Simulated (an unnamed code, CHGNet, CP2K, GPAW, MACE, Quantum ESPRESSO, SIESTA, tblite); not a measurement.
## Random packing of Na45P55 (at. %) (65 atoms): runs against a plane-wave reference

Density of this cell: 2.15 g/cm³. The cell holds 65 atoms: 29 Na and 36 P. Cell: a = 11.120 Å, b = 11.120 Å, c = 11.120 Å, α = 90.0°, β = 90.0°, γ = 90.0°. 65 atoms (29 Na, 36 P) packed at random in a cube at 2.15 g/cm³ and pushed apart as soft spheres; a start for melting by ab initio MD, not an equilibrated structure. Then every atom was moved at random, 0.05 Å r.m.s. a Cartesian component.

Geometry: as built.

The reference, a calculation:

| Property | Result |
| --- | --- |
| method | Kohn-Sham DFT, PBE, SSSP efficiency 1.3.0 pseudopotentials, plane waves (Quantum ESPRESSO 7.5); sssp-pbe-1.3.0-efficiency, cutoffs 45/360 Ry, Γ point |
| r.m.s. force component | 0.7847 eV/Å |
| longest force | 2.947 eV/Å |
| pressure | 3.152 GPa |
| time | 2.7 min on 4 MPI ranks of Arm Neoverse V1, shared host |
| CPU time | 11 min |

Q: Estimate the differences from the reference, the CPU time and the memory of each run.
- SIESTA PBE, TZP, shift 0.01 Ry, mesh 500 Ry (SIESTA 5.4.2; 2 MPI ranks)
- SIESTA revPBE, PBE potentials, DZP, shift 0.01 Ry, mesh 500 Ry (SIESTA 5.4.2; 2 MPI ranks)
- CP2K PBE, DZVP-MOLOPT-SR, 420/50 Ry, diagonalisation (CP2K 2026.2; 2 threads)
- CP2K PBE, DZVP-MOLOPT-SR, 1200/50 Ry, diagonalisation (CP2K 2026.2; 1 thread)
- QE PBE, sssp-1.3.0-efficiency, 25/200 Ry (Quantum ESPRESSO 7.5; 2 MPI ranks)
- GPAW PBE, grid h 0.18 Å (GPAW 26.7.0; 4 MPI ranks)
- SIESTA PBE, DZP, shift 0.01 Ry, mesh 500 Ry (SIESTA 5.4.2; 2 MPI ranks)
- CHGNet 0.3.0 potential (CHGNet 0.3.0; 1 thread)
- CP2K PBE, DZVP-MOLOPT-SR, 1200/20 Ry, diagonalisation (CP2K 2026.2; 1 thread)
- tblite GFN1-xTB (tblite 0.8.0; 1 thread)

Differences are against the plane-wave reference, forces as r.m.s. over components; share is that over the reference's r.m.s. force, slope the least-squares factor from reference forces to these. Total energies of different programs have different zeros and aren't compared.

```
                                                           run  Δ force, r.m.s. (meV/Å)  share (%)  slope  Δ pressure (GPa)  cores  CPU time  memory (GiB)
                                                     reference                        -          -      -                 -      4    11 min           3.2
                   SIESTA PBE, TZP, shift 0.01 Ry, mesh 500 Ry                     89.9       11.5  0.999            0.0044      2         -             -
SIESTA revPBE, PBE potentials, DZP, shift 0.01 Ry, mesh 500 Ry                     86.2       11.0  1.034              1.29      2         -             -
 CP2K PBE, DZVP-MOLOPT-SR, 420/50 Ry, diagonalisation (coarse)                      424       54.1  0.960             0.483      2         -             -
         CP2K PBE, DZVP-MOLOPT-SR, 1200/50 Ry, diagonalisation                      108       13.7  1.008             0.231      1         -             -
             QE PBE, sssp-1.3.0-efficiency, 25/200 Ry (coarse)                     8.57       1.09  0.993             -18.3      2   4.4 min           1.3
                                       GPAW PBE, grid h 0.18 Å                     13.1       1.67  0.995                 -      4         -             -
                   SIESTA PBE, DZP, shift 0.01 Ry, mesh 500 Ry                     90.0       11.5  1.005             0.220      2         -             -
                                        CHGNet 0.3.0 potential                      357       45.5  1.126           -0.0705      1         -             -
CP2K PBE, DZVP-MOLOPT-SR, 1200/20 Ry, diagonalisation (coarse)                      425       54.2  0.992              2.31      1         -             -
                                               tblite GFN1-xTB                      371       47.3  1.040             -3.82      1         -             -
```

Rows marked coarse were listed beforehand as settings not expected to be converged; some can still land near the reference.

CPU time is summed over cores on a shared host, where runs went side by side, so it is rough. Memory under MPI is the largest rank's times the ranks.

PBE on plane waves or a grid with other potentials, cutoffs or grids, coarse settings apart, differs from the reference by 1.7 % (GPAW PBE, grid h 0.18 Å) of the r.m.s. force; this holds the reference's own error, so differences of a few per cent don't tell which side is nearer the exact PBE result. The PBE runs in local orbitals, coarse settings apart, differ by 11 % (SIESTA PBE, TZP, shift 0.01 Ry, mesh 500 Ry) to 14 % (CP2K PBE, DZVP-MOLOPT-SR, 1200/50 Ry, diagonalisation); basis, grid and potentials can all enter. Tight binding differs by 47 % (tblite GFN1-xTB); it is another model, with fitted parameters of its own, and the xTB methods hold dispersion. Machine-learned potentials differ by 45 % (CHGNet 0.3.0 potential); they were trained on other programs' data. The reference samples few k-points for this cell, and its sampling error, which other DFT runs on the same mesh share, can be part of so large a difference. Periodic xTB results under one method name differ between programs and library versions. The electron count is odd in these runs, and they have no spin polarisation, so the unpaired electron is spread evenly over both spins. Machine-learned potentials mimic data converged in k, so the reference's own k-point error enters their differences. The electronic-structure runs sample only Γ, in a cell whose shortest periodic width is 11 Å, which is coarse for a cell with partly filled levels.

[Logs are printed without paths, hosts, clocks, repeated set-up lines and the standing remarks that a program may print on its own settings, such as how far it seeks lower states.]

[Hosts, paths, dates, database ids (printed as entryN), source tags and the programs' standing remarks are cut or masked in the printed files.]
